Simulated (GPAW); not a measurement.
Computed results, one entry a study.

**Work function of 1T-CdBr2 monolayer at several levels**

The cell holds 3 atoms: 2 Br and 1 Cd. Cell: a = 4.056 Å, b = 4.056 Å, c = 19.138 Å, α = 90.0°, β = 90.0°, γ = 120.0°. Vacuum lies along c.

```
method                                                                           : GPAW, PAW setups; slab in vacuum (and 2 further levels or steps)
program                                                                          : GPAW 26.7.0
settings of one run                                                              : mode pw, cutoff 400 eV, PBE, k mesh (9, 9), fermi-dirac smearing, smearing width 0.05 eV, nbands 160, dipole on, probe 5.8 Å, vac 8 Å
cost                                                                             : 10 runs, 10 min in all on 1 thread of Arm Neoverse V1, shared host (the runs of this entry)
notes                                                                            : Work functions of a gapped slab move with the place of the Fermi level in the gap; over the runs without a planted fault the highest filled level on the mesh lies 7.22 (revPBE) to 7.61 eV (vdW-DF2) under the upper vacuum level. The layer’s cell and atoms come from the relaxation; spin-orbit coupling and temperature are left out.
work function, both faces (Fermi level placed in the gap by the smearing)        : 5.36 eV
ionisation energy from the upper face (highest filled level on the mesh)         : 7.29 eV
electron affinity from the upper face (lowest empty Kohn-Sham level on the mesh) : 4.06 eV
dipole along the normal                                                          : -2.9e-4 e Å
```

With plane waves and PBE the ionisation energy from the upper face is 7.29 eV and the Kohn-Sham electron affinity 4.06 eV. The levels nearest the Fermi level on the mesh lie 3.23 eV apart, so the slab is gapped there: the smearing puts the Fermi level inside the gap, and from either face the ionisation energy is the work function plus 1.9 eV. Both are Kohn-Sham levels on the mesh, and semilocal gaps are too small, so the affinity tends to come out too large and the ionisation energy too small.

[Logs are printed without paths, hosts, clocks, repeated set-up lines and the standing remarks that a program may print on its own settings, such as how far it seeks lower states.]

[Hosts, paths, dates, database ids (printed as entryN), source tags and the programs' standing remarks are cut or masked in the printed files.]
